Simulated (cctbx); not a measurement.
# B2MoRu2N2: solution and refinement

Cell a = 3.0380 Å, b = 3.3750 Å, c = 13.3630 Å, α = 90.00°, β = 90.00°, γ = 90.00°; space group Immm (no. 71); content Ru4 Mo2 N4 B4.

The data are simulated with cctbx, not measured: Mo Kα, λ = 0.71073 Å, to d = 0.77 Å, 95 % of the full sphere, strongest reflection 20000 counts, noise from counting, a 1.5 % proportional error and a noise floor of 2 counts (s.d.); no absorption.

Charge flipping in P1 on plain amplitudes to 0.9 Å, δ = 1 σ, 10 % of the reflections treated as weak, 300 cycles:

```text
cycle      R  skewness
    0  0.555     0.37
   25  0.332     3.40
   50  0.345     3.11
   75  0.336     2.95
  100  0.316     2.92
  125  0.350     2.92
  150  0.347     2.97
  175  0.376     3.17
  200  0.369     2.90
  225  0.370     3.05
  250  0.349     2.93
  275  0.368     2.83
origin shift          correlation  skewness
 0.454  0.046  0.331      0.978      5.13
 0.452  0.056  0.153      0.964      4.20
 0.457  0.049  0.012      0.862      2.87
-0.031  0.061  0.052      0.845      2.70
taken: symmetry correlation 0.978, skewness 5.13
peak      x       y       z  mult  height/sigma
Q1    0.0000  0.5000  0.0000    2     11.4
Q2    0.0000  0.0000  0.3215    4     10.4
Q3    0.0000  0.5000  0.4473    4      1.9
Q4    0.0000  0.3301  0.3715    8      1.2
Q5    0.0000  0.0000  0.1430    4      1.0
Q6    0.0000  0.5000  0.1821    4      0.9
Q7    0.1829  0.5000  0.2373    8      0.8
Q8    0.0000  0.5000  0.1000    4      0.7
Q9    0.0000  0.3366  0.2773    8      0.6
```

The origin is taken among those within 0.04 of the best correlation, by the skewness of the map.

Run time: 0.3 s on 1 thread of Arm Neoverse V2, with other jobs on the host, peak memory 0.07 GiB.

**Question.** Which peaks are atoms, and which elements?

Heights follow Z only loosely here, so the multiplicities, which must add up to the content, decide. First model: Q1 = Mo1 (2 in the cell, height 11.4), Q2 = Ru1 (4 in the cell, height 10.4), Q3 = N1 (4 in the cell, height 1.9) and Q5 = B1 (4 in the cell, height 1.0). Against the true structure, Q1 is Mo, Q2 is Ru, Q3 is N and Q5 is B; the other peaks are not atoms.

Least squares on F², isotropic:

```text
Rint 0.015, 110 unique reflections to 0.77 A
cycle     R1     wR2    GooF  max shift (A)
   1  0.1411  0.3220  26.288   0.25219
   2  0.0052  0.0114   0.932   0.00026
final R1 0.0051 wR2 0.0114 GooF 0.931  parameters 7  data/parameter 15.7
atom        x        y        z      Ueq    occ   su(xyz)  su(Uiso or U11)
Mo1    0.00000  0.50000  0.00000   0.0033  1.000  0.00000  0.0001
Ru1    0.00000  0.00000  0.32132   0.0044  1.000  0.00001  0.0001
N1     0.00000  0.50000  0.42841   0.0053  1.000  0.00014  0.0003
B1     0.00000  0.00000  0.14027   0.0070  1.000  0.00019  0.0004
difference map: max 0.38 min -0.27 rms 0.07
Q1    0.1726  0.5000  0.0000    4    0.38  0.52 A from Mo1
Q2    0.0000  0.5000  0.3710    4    0.24  0.77 A from N1
Q3    0.0000  0.4042  0.4360    8    0.23  0.34 A from N1
Q4    0.0000  0.0000  0.5000    2    0.23  1.52 A from Mo1
Q5    0.0000  0.2766  0.1119    8    0.19  1.01 A from B1
```

Anisotropic refinement:

```text
Rint 0.015, 110 unique reflections to 0.77 A
cycle     R1     wR2    GooF  max shift (A)
   1  0.0051  0.0114   0.971   0.00141
   2  0.0047  0.0104   0.887   0.00000
final R1 0.0047 wR2 0.0104 GooF 0.887  parameters 15  data/parameter 7.3
atom        x        y        z      Ueq    occ   su(xyz)  su(Uiso or U11)
Mo1    0.00000  0.50000  0.00000   0.0033  1.000  0.00000  0.0001
Ru1    0.00000  0.00000  0.32132   0.0044  1.000  0.00001  0.0001
N1     0.00000  0.50000  0.42839   0.0052  1.000  0.00013  0.0009
B1     0.00000  0.00000  0.14016   0.0071  1.000  0.00018  0.0011
difference map: max 0.26 min -0.27 rms 0.06
Q1    0.0000  0.5000  0.3779    4    0.26  0.68 A from N1
Q2    0.0000  0.2874  0.1041    8    0.21  1.08 A from B1
Q3    0.0000  0.0000  0.5000    2    0.17  1.52 A from Mo1
Q4    0.0000  0.3996  0.4549    8    0.17  0.49 A from N1
Q5    0.0000  0.2622  0.0000    4    0.16  0.80 A from Mo1
Q6    0.0000  0.3297  0.2007    8    0.14  1.38 A from B1
```

**Reading.** The refinement ends at R1 = 0.0047, wR2 = 0.0104, GooF = 0.89, with difference density between -0.27 and 0.26 e/Å³. Every site matches the true model in element, within 0.002 Å r.m.s., up to an allowed shift of origin.

True model:

```csv
atom,mult.,x,y,z,Ueq (Å²)
Ru1,4,0,0,0.8213,0.0044
Mo1,2,1/2,0,0,0.0033
N1,4,1/2,0,0.5715,0.0049
B1,4,0,0,0.6399,0.0071
```

The model is made up (kin elements in a known structure type, no relaxation), so it says nothing on whether the phase exists.

[Middle refinement cycles are left out of these outputs.]

[Logs are printed without paths, hosts, clocks, repeated set-up lines and the standing remarks that a program may print on its own settings, such as how far it seeks lower states.]
